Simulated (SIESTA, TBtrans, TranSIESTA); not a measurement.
# Transport through 3 Ge atoms in a Mo chain (relaxed at zero bias, lead layers held), part 4 of 6

Wanted: T(E) and the current-voltage curve of 3 Ge atoms in a Mo chain (relaxed at zero bias, lead layers held). The current runs along the third cell vector; the first and last atoms are layers of the leads.

SIESTA 5.4.2, TranSIESTA 5.4.2 and TBtrans 5.4.2; PBE, numerical atomic orbitals (SZP), PseudoDojo norm-conserving files converted to PSML; Green functions with half-infinite leads (the session's first sound run).

So far, transmission at the Fermi level: step 5 (transmission at zero bias) 2.00; step 7 (bias 0.25 V) 1.99. Also open channels of the lead: step 5 6.00.

## 8. The open system under bias, case first run, bias 0.5 V

This step: PBE, numerical atomic orbitals (SZP), PseudoDojo norm-conserving files converted to PSML; open system by non-equilibrium Green functions (TranSIESTA 5.4.2).

The bias moves on to 0.5 V from the last converged density.

DEV.fdf

```
SystemLabel DEV
NumberOfAtoms 15
NumberOfSpecies 2
%block ChemicalSpeciesLabel
  1 42 Mo
  2 32 Ge
%endblock ChemicalSpeciesLabel
LatticeConstant 1.0 Ang
%block LatticeVectors
  9.000000 0.000000 0.000000
  0.000000 9.000000 0.000000
  0.000000 0.000000 34.023000
%endblock LatticeVectors
AtomicCoordinatesFormat Ang
%block AtomicCoordinatesAndAtomicSpecies
  4.500000 4.500000 1.125000 1
  4.500000 4.500000 3.375000 1
  4.500000 4.500000 5.625000 1
  4.500000 4.500000 7.875000 1
  4.500000 4.500000 10.345305 1
  4.500000 4.500000 12.333654 1
  4.500000 4.500000 14.793521 2
  4.500000 4.500000 17.011525 2
  4.500000 4.500000 19.229517 2
  4.500000 4.500000 21.689342 1
  4.500000 4.500000 23.677713 1
  4.500000 4.500000 26.148000 1
  4.500000 4.500000 28.398000 1
  4.500000 4.500000 30.648000 1
  4.500000 4.500000 32.898000 1
%endblock AtomicCoordinatesAndAtomicSpecies
XC.Functional GGA
XC.Authors PBE
PAO.BasisSize SZP
PAO.EnergyShift 0.01 Ry
PAO.SplitNorm 0.15
Mesh.Cutoff 300 Ry
ElectronicTemperature 300 K
Spin non-polarized
MaxSCFIterations 120
SCF.MustConverge true
SCF.DM.Tolerance 0.002
SCF.H.Tolerance 0.03 eV
TS.SCF.DM.Tolerance 0.0001
TS.SCF.H.Tolerance 3.675e-04 Ry
SCF.Mixer.Method Pulay
SCF.Mixer.Weight 0.1
SCF.Mixer.History 4
WriteMullikenPop 1
%block kgrid.MonkhorstPack
  1 0 0 0.0
  0 1 0 0.0
  0 0 5 0.0
%endblock kgrid.MonkhorstPack
%block TS.Elecs
  Left
  Right
%endblock TS.Elecs
%block TS.Elec.Left
  HS ELEC.TSHS
  DM-init bulk
  chemical-potential Left
  semi-inf-direction -A3
  electrode-position 1
  bulk true
  Eta 0.0001 eV
  Out-of-core true
  tbt.Out-of-core false
%endblock TS.Elec.Left
%block TS.Elec.Right
  HS ELEC.TSHS
  DM-init bulk
  chemical-potential Right
  semi-inf-direction +A3
  electrode-position end -1
  bulk true
  Eta 0.0001 eV
  Out-of-core true
  tbt.Out-of-core false
%endblock TS.Elec.Right
%block TS.ChemPots
  Left
  Right
%endblock TS.ChemPots
%block TS.ChemPot.Left
  mu V/2
  contour.eq
    begin
      C-Left
      T-Left
    end
%endblock TS.ChemPot.Left
%block TS.Contour.C-Left
  part circle
  from -80.0 eV + V/2 to -10 kT + V/2
  points 40
  method g-legendre
%endblock TS.Contour.C-Left
%block TS.Contour.T-Left
  part tail
  from prev to inf
  points 10
  method g-fermi
%endblock TS.Contour.T-Left
%block TS.ChemPot.Right
  mu -V/2
  contour.eq
    begin
      C-Right
      T-Right
    end
%endblock TS.ChemPot.Right
%block TS.Contour.C-Right
  part circle
  from -80.0 eV - V/2 to -10 kT - V/2
  points 40
  method g-legendre
%endblock TS.Contour.C-Right
%block TS.Contour.T-Right
  part tail
  from prev to inf
  points 10
  method g-fermi
%endblock TS.Contour.T-Right
TS.Elecs.Neglect.Principal true
TS.Contours.Eq.Pole 2.5 eV
%block TS.Contours.nEq
  neq
%endblock TS.Contours.nEq
%block TS.Contour.nEq.neq
  part line
  from -|V|/2 - 5 kT to |V|/2 + 5 kT
  delta 0.02 eV
  method mid-rule
%endblock TS.Contour.nEq.neq
SaveElectrostaticPotential true
DM.UseSaveDM true
SolutionMethod transiesta
TS.Voltage 0.5 eV
TS.SCF.dQ.Converge false
TS.Contours.nEq.Eta 0.005 eV
```

Launch:

```bash
> OMP_NUM_THREADS=1 mpirun -n 4 siesta DEV.fdf > main.scf0.5.out
```

The log of the run:

```text
[...]
initatomlists: Number of atoms, orbitals, and projectors:     15   198   270
siesta: k-grid: Number of k-points = 3
ts: Voltage                                         =    0.5000 Volts
Attempting to read DM, EDM from TSDE file... Succeeded...
InitMesh: MESH = 96 x 96 x 360 = 3317760
[...]
iscf     Eharris(eV)        E_KS(eV)     FreeEng(eV)     dDmax    Ef(eV) dHmax(eV)
[...]
ts-scf:   34   -36881.298384   -36881.370901   -36881.370901  0.000890 -4.017574  0.023424
ts-q:   100.685    55.163    -1.020    55.163    -1.105 -0.278E+00
[...]
ts-q:   100.684    55.163    -1.020    55.163    -1.105 -0.278E+00
ts-scf:   37   -36881.432818   -36881.434440   -36881.434440  0.000088 -4.017574  0.003336
[...]
SCF Convergence by DM+H criterion
max |DM_out - DM_in|         :     0.0000875264
max |H_out - H_in|      (eV) :     0.0033361586
     Q(TS) - Q(dev)          :    -0.2784414105
SCF cycle converged after 37 iterations
Total charge                  [Q]  :    209.72156
Excess charge                [dQ]  : -2.78441E-01
siesta:         Total =  -30129.855650
siesta:         Fermi =      -4.017574
dhscf: Vacuum level (max, mean) =    0.630518   -0.073852 eV
Job completed
```

The job ended after 37 s (4 MPI ranks of Arm Neoverse V1, shared host; peak memory 1.2 GiB).

Electrostatic, mean over the points within 1.5 Å of the atoms' projections. Potential energy less that at 0 V, bias 0.5 V against z:

z (Å), potential energy less that at 0 V, bias 0.5 V (eV) and a bar from the least value:
```
        0      0.250 ############################
        1      0.245 ############################
        2      0.240 ###########################
        3      0.236 ###########################
        4      0.233 ###########################
        5      0.232 ###########################
        6      0.234 ###########################
        7      0.245 ############################
        8      0.240 ###########################
        9      0.294 ##############################
       10      0.208 ##########################
       11      0.152 #######################
       12      0.202 ##########################
       13      0.079 ####################
       14      0.009 ################
       15      0.008 ################
       16      0.000 ################
       17      0.013 ################
       18      0.037 #################
       19      0.051 ##################
       20     -0.013 ###############
       21     -0.108 ##########
       22     -0.176 #######
       23     -0.099 ###########
       24     -0.209 #####
       25     -0.321 
       26     -0.253 ###
       27     -0.248 ####
       28     -0.234 ####
       29     -0.231 ####
       30     -0.233 ####
       31     -0.237 ####
       32     -0.241 ####
       33     -0.246 ####
```

The open region is not held to a fixed charge; it ends 0.28 electron under neutrality, which is much: levels can be shifted.

## 9. Transmission and current under bias, case first run, bias 0.5 V

This step: PBE, numerical atomic orbitals (SZP), PseudoDojo norm-conserving files converted to PSML; open system by non-equilibrium Green functions (TBtrans 5.4.2).

TBT.fdf

```
TS.Voltage 0.5 eV
%block TBT.k
  1 0 0 0.0
  0 1 0 0.0
  0 0 1 0.0
%endblock TBT.k
%block TBT.Contour.line
  from -2.0125 eV to 2.0125 eV
  delta 0.025 eV
  method mid-rule
%endblock TBT.Contour.line
TBT.T.Bulk true
TBT.DOS.Gf true
TBT.T.Eig 3
TBT.Elecs.Eta 0.0001 eV
TBT.DOS.A true
TBT.Current.Orb true
%include DEV.fdf
```

Launch:

```bash
> OMP_NUM_THREADS=1 mpirun -n 4 tbtrans TBT.fdf > main.tbt0.5.out
```

The log of the run:

```text
[set-up: chosen lines alone; mixer, timer, moment and ruler lines and repeats of a warning are left out throughout]
                           *  WELCOME TO TBtrans  *
reinit: Reading from file TBT.fdf
reinit: System Label: DEV
tbt: Number of transport k-points = 1
tbt: Electronic temperature (reference)             =  300.0000 K
tbt: Voltage                                        =    0.5000 Volts
tbt:           >> Electrodes <<
tbt: >> Left
tbt:   Chemical shift                               =    0.250000 eV
tbt:   Electronic temperature                       =  300.000000 K
[...]
tbt:   Electronic temperature                       =  300.000000 K
tbt:   Electrode self-energy imaginary Eta          =  0.1000E-03 eV
ts:              >> TBtrans contour <<
 Left principal cell is perfect!
 Right principal cell is perfect!
Region (7): [A]-device
  [ 5 -- 11 ]
  [ 1 -- 4 ]
  [ 5 -- 7 ]
  [ 12 -- 15 ]
  [ 9 -- 11 ]
Region (3): [TRI] device region
tbt: [memory] sum of electrode and sparse: 764.102 kB
tbt: Estimated file size of DEV.TBT.nc: 4.066 MB
[...]
Currents (ensure entire Fermi function window):
Left -> Right, V [V] / I [A]: 0.500000     V / 0.346374E-04 A
Left -> Right, V [V] / P [W]: 0.500000     V / -.777051E-05 W
```

Wall time 1.4 s (4 MPI ranks); peak memory 0.21 GiB.

One spin; bias 0.5 V. The transmission by energy, zero at the mean Fermi level:

energy (eV), transmission and a bar:
```
   -2.000       0.00 
   -1.800       0.05 #
   -1.600       0.09 #
   -1.400       0.25 ###
   -1.200       1.97 ############################
   -1.175       2.07 #############################
   -1.000       0.81 ###########
   -0.800       0.52 #######
   -0.600       0.54 ########
   -0.400       0.76 ###########
   -0.200       1.25 ##################
    0.000       1.96 ############################
    0.125       2.13 ##############################
    0.200       2.06 #############################
    0.400       1.68 ########################
    0.600       1.64 #######################
    0.800       1.58 ######################
    1.000       1.14 ################
    1.200       0.96 #############
    1.400       1.06 ###############
    1.600       1.31 ##################
    1.800       2.10 #############################
    2.000       0.86 ############
```

The current is 69.3 μA for both spins, so I/V is 1.79 G0. TBtrans prints one spin, half of that. By hand: Landauer's sum over the window from -0.25 to 0.25 eV: T at five even points is 1.10, 1.52, 1.96, 2.13, 1.97, Simpson's rule gives a mean of 1.80, and I ≈ 77.48 µS × 1.80 × 0.5 V = 69.7 μA, with sharp Fermi edges.

## 10. The open system under bias, case first run, bias 0.75 V

This step: PBE, numerical atomic orbitals (SZP), PseudoDojo norm-conserving files converted to PSML; open system by non-equilibrium Green functions (TranSIESTA 5.4.2).

The bias moves on to 0.75 V from the last converged density.

Changes to DEV.fdf since step 8:

```diff
@@ -138,3 +138,3 @@
 SolutionMethod transiesta
-TS.Voltage 0.5 eV
+TS.Voltage 0.75 eV
 TS.SCF.dQ.Converge false
```

Launch:

```bash
> OMP_NUM_THREADS=1 mpirun -n 4 siesta DEV.fdf > main.scf0.75.out
```

The log of the run:

```text
[...]
initatomlists: Number of atoms, orbitals, and projectors:     15   198   270
siesta: k-grid: Number of k-points = 3
ts: Voltage                                         =    0.7500 Volts
Attempting to read DM, EDM from TSDE file... Succeeded...
InitMesh: MESH = 96 x 96 x 360 = 3317760
[...]
iscf     Eharris(eV)        E_KS(eV)     FreeEng(eV)     dDmax    Ef(eV) dHmax(eV)
[...]
ts-scf:   20   -36881.389366   -36881.368591   -36881.368591  0.000282 -4.017574  0.002812
ts-q:   100.689    55.163    -1.002    55.163    -1.126 -0.276E+00
[...]
ts-q:   100.689    55.163    -1.002    55.163    -1.125 -0.276E+00
ts-scf:   23   -36881.362840   -36881.367999   -36881.367999  0.000098 -4.017574  0.001852
[...]
SCF Convergence by DM+H criterion
max |DM_out - DM_in|         :     0.0000977770
max |H_out - H_in|      (eV) :     0.0018518369
     Q(TS) - Q(dev)          :    -0.2762463731
SCF cycle converged after 23 iterations
Total charge                  [Q]  :    209.72375
Excess charge                [dQ]  : -2.76246E-01
siesta:         Total =  -30129.789209
siesta:         Fermi =      -4.017574
dhscf: Vacuum level (max, mean) =    0.653808   -0.060847 eV
Job completed
```

It took 25 s on 4 MPI ranks; peak memory 1.2 GiB.

Electrostatic, mean over the points within 1.5 Å of the atoms' projections. Table of potential energy less that at 0 V, bias 0.75 V by z:

```tsv
z (Å)	potential energy less that at 0 V, bias 0.75 V (eV)
0	0.375
1	0.368
2	0.362
3	0.356
4	0.352
5	0.349
6	0.353
7	0.368
8	0.360
9	0.431
10	0.316
11	0.250
12	0.317
13	0.121
14	0.00931
15	0.0216
16	0.0113
17	0.0275
18	0.0646
19	0.0987
20	-0.00787
21	-0.165
22	-0.259
23	-0.141
24	-0.319
25	-0.495
26	-0.390
27	-0.374
28	-0.352
29	-0.348
30	-0.351
31	-0.356
32	-0.363
33	-0.370
```

The open region is not held to a fixed charge; it ends 0.28 electron under neutrality, which is much: levels can be shifted. The potential overshoots the leads' levels inside the junction.

## 11. Transmission and current under bias, case first run, bias 0.75 V

This step: PBE, numerical atomic orbitals (SZP), PseudoDojo norm-conserving files converted to PSML; open system by non-equilibrium Green functions (TBtrans 5.4.2).

Changes to TBT.fdf since step 9:

```diff
@@ -1,2 +1,2 @@
-TS.Voltage 0.5 eV
+TS.Voltage 0.75 eV
 %block TBT.k
```

Launch:

```bash
> OMP_NUM_THREADS=1 mpirun -n 4 tbtrans TBT.fdf > main.tbt0.75.out
```

The log of the run:

```text
[set-up: chosen lines alone; mixer, timer, moment and ruler lines and repeats of a warning are left out throughout]
                           *  WELCOME TO TBtrans  *
reinit: Reading from file TBT.fdf
reinit: System Label: DEV
tbt: Number of transport k-points = 1
tbt: Electronic temperature (reference)             =  300.0000 K
tbt: Voltage                                        =    0.7500 Volts
tbt:           >> Electrodes <<
tbt: >> Left
tbt:   Chemical shift                               =    0.375000 eV
tbt:   Electronic temperature                       =  300.000000 K
[...]
tbt:   Electronic temperature                       =  300.000000 K
tbt:   Electrode self-energy imaginary Eta          =  0.1000E-03 eV
ts:              >> TBtrans contour <<
 Left principal cell is perfect!
 Right principal cell is perfect!
Region (7): [A]-device
  [ 5 -- 11 ]
  [ 1 -- 4 ]
  [ 5 -- 7 ]
  [ 12 -- 15 ]
  [ 9 -- 11 ]
Region (3): [TRI] device region
tbt: [memory] sum of electrode and sparse: 764.102 kB
tbt: Estimated file size of DEV.TBT.nc: 4.066 MB
[...]
Currents (ensure entire Fermi function window):
Left -> Right, V [V] / I [A]: 0.750000     V / 0.476137E-04 A
Left -> Right, V [V] / P [W]: 0.750000     V / -.153587E-04 W
```

Run time: 1.4 s. Hardware: 4 MPI ranks; peak memory 0.21 GiB.

One spin; bias 0.75 V. Table of transmission by energy, zero at the mean Fermi level:

```tsv
energy (eV)	transmission
-2.000	0.0449
-1.900	0.00541
-1.800	0.0278
-1.700	0.0486
-1.600	0.0704
-1.500	0.107
-1.400	0.198
-1.300	0.527
-1.200	1.72
-1.150	2.05
-1.100	1.63
-1.000	0.899
-0.900	0.631
-0.800	0.536
-0.700	0.515
-0.600	0.543
-0.500	0.614
-0.400	0.736
-0.300	0.924
-0.200	1.19
-0.100	1.54
0.000	1.90
0.100	2.11
0.150	2.13
0.200	2.10
0.300	1.92
0.400	1.74
0.500	1.64
0.600	1.66
0.700	1.68
0.800	1.54
0.900	1.30
1.000	1.09
1.100	0.962
1.200	0.903
1.300	0.912
1.400	0.985
1.500	1.10
1.600	1.21
1.700	1.30
1.750	1.34
1.800	0.983
1.900	0.932
2.000	0.883
```

The current is 95.2 μA for both spins, so I/V is 1.64 G0. TBtrans prints one spin, half of that. It rests on the potential of the step before, which overshoots the leads' levels, so it shares that doubt. By hand: Landauer's sum over the window from -0.375 to 0.375 eV: T at five even points is 0.776, 1.23, 1.90, 2.11, 1.78, Simpson's rule gives a mean of 1.64, and I ≈ 77.48 µS × 1.64 × 0.75 V = 95.5 μA, with sharp Fermi edges.

## 12. Transmission and current under bias, case first run, bias 1 V

The self-consistent run for this step, of the same form as before, is left out; it ended after 29 cycles with 0.27 electron out of balance. Its potential overshoots the leads' levels.

Changes to TBT.fdf since step 11:

```diff
@@ -1,2 +1,2 @@
-TS.Voltage 0.75 eV
+TS.Voltage 1.0 eV
 %block TBT.k
```

Launch:

```bash
> OMP_NUM_THREADS=1 mpirun -n 4 tbtrans TBT.fdf > main.tbt1.out
```

The log of the run:

```text
[set-up: chosen lines alone; mixer, timer, moment and ruler lines and repeats of a warning are left out throughout]
                           *  WELCOME TO TBtrans  *
reinit: Reading from file TBT.fdf
reinit: System Label: DEV
tbt: Number of transport k-points = 1
tbt: Electronic temperature (reference)             =  300.0000 K
tbt: Voltage                                        =    1.0000 Volts
tbt:           >> Electrodes <<
tbt: >> Left
tbt:   Chemical shift                               =    0.500000 eV
tbt:   Electronic temperature                       =  300.000000 K
[...]
tbt:   Electronic temperature                       =  300.000000 K
tbt:   Electrode self-energy imaginary Eta          =  0.1000E-03 eV
ts:              >> TBtrans contour <<
 Left principal cell is perfect!
 Right principal cell is perfect!
Region (7): [A]-device
  [ 5 -- 11 ]
  [ 1 -- 4 ]
  [ 5 -- 7 ]
  [ 12 -- 15 ]
  [ 9 -- 11 ]
Region (3): [TRI] device region
tbt: [memory] sum of electrode and sparse: 764.102 kB
tbt: Estimated file size of DEV.TBT.nc: 4.066 MB
[...]
Currents (ensure entire Fermi function window):
Left -> Right, V [V] / I [A]:  1.00000     V / 0.584704E-04 A
Left -> Right, V [V] / P [W]:  1.00000     V / -.241243E-04 W
```

The job ended after 1.4 s (4 MPI ranks; peak memory 0.22 GiB).

One spin; bias 1 V. The transmission by energy, zero at the mean Fermi level:

```tsv
energy (eV)	transmission
-2.000	0.812
-1.800	0.00587
-1.600	0.0485
-1.400	0.154
-1.200	1.35
-1.125	2.03
-1.000	1.03
-0.800	0.559
-0.600	0.540
-0.400	0.706
-0.200	1.12
0.000	1.80
0.175	2.14
0.200	2.13
0.400	1.81
0.600	1.67
0.800	1.49
1.000	1.03
1.200	0.835
1.400	0.884
1.600	1.06
1.625	1.06
1.800	0.999
2.000	0.915
```

The current is 117 μA for both spins, so I/V is 1.51 G0. TBtrans prints one spin, half of that. It rests on the potential of the step before, which overshoots the leads' levels, so it shares that doubt.

## 13. Transmission and current under bias, case first run, bias 1.25 V

The self-consistent run for this step, of the same form as before, is left out; it ended after 26 cycles with 0.27 electron out of balance. Its potential overshoots the leads' levels.

Changes to TBT.fdf since step 12:

```diff
@@ -1,2 +1,2 @@
-TS.Voltage 1.0 eV
+TS.Voltage 1.25 eV
 %block TBT.k
```

Launch:

```bash
> OMP_NUM_THREADS=1 mpirun -n 4 tbtrans TBT.fdf > main.tbt1.25.out
```

The log of the run:

```text
[set-up: chosen lines alone; mixer, timer, moment and ruler lines and repeats of a warning are left out throughout]
                           *  WELCOME TO TBtrans  *
reinit: Reading from file TBT.fdf
reinit: System Label: DEV
tbt: Number of transport k-points = 1
tbt: Electronic temperature (reference)             =  300.0000 K
tbt: Voltage                                        =    1.2500 Volts
tbt:           >> Electrodes <<
tbt: >> Left
tbt:   Chemical shift                               =    0.625000 eV
tbt:   Electronic temperature                       =  300.000000 K
[...]
tbt:   Electronic temperature                       =  300.000000 K
tbt:   Electrode self-energy imaginary Eta          =  0.1000E-03 eV
ts:              >> TBtrans contour <<
 Left principal cell is perfect!
 Right principal cell is perfect!
Region (7): [A]-device
  [ 5 -- 11 ]
  [ 1 -- 4 ]
  [ 5 -- 7 ]
  [ 12 -- 15 ]
  [ 9 -- 11 ]
Region (3): [TRI] device region
tbt: [memory] sum of electrode and sparse: 764.102 kB
tbt: Estimated file size of DEV.TBT.nc: 4.066 MB
[...]
Currents (ensure entire Fermi function window):
Left -> Right, V [V] / I [A]:  1.25000     V / 0.681921E-04 A
Left -> Right, V [V] / P [W]:  1.25000     V / -.338699E-04 W
```

Wall time 1.4 s (4 MPI ranks); peak memory 0.22 GiB.

One spin; bias 1.25 V. The transmission by energy, zero at the mean Fermi level:

energy (eV), transmission and a bar:
```
   -2.000       0.68 #########
   -1.925       0.85 ############
   -1.800       0.06 
   -1.600       0.03 
   -1.400       0.12 #
   -1.200       0.99 ##############
   -1.100       2.01 ############################
   -1.000       1.18 ################
   -0.800       0.58 ########
   -0.600       0.53 #######
   -0.400       0.67 #########
   -0.200       1.03 ##############
    0.000       1.68 #######################
    0.200       2.15 ##############################
    0.400       1.89 ##########################
    0.600       1.69 #######################
    0.800       1.43 ####################
    1.000       0.96 #############
    1.200       0.76 ##########
    1.400       0.77 ##########
    1.600       0.83 ###########
    1.800       0.99 ##############
    2.000       0.95 #############
```

The current is 136 μA for both spins, so I/V is 1.41 G0. TBtrans prints one spin, half of that. It rests on the potential of the step before, which overshoots the leads' levels, so it shares that doubt.

(Continued in part 5 of 6.)

[Logs are printed without paths, hosts, clocks, repeated set-up lines and the standing remarks that a program may print on its own settings, such as how far it seeks lower states.]

[Hosts, paths, dates, database ids (printed as entryN), source tags and the programs' standing remarks are cut or masked in the printed files.]

[The hand estimate by Mott's formula is printed only where it lies within 25 % of the full integral.]
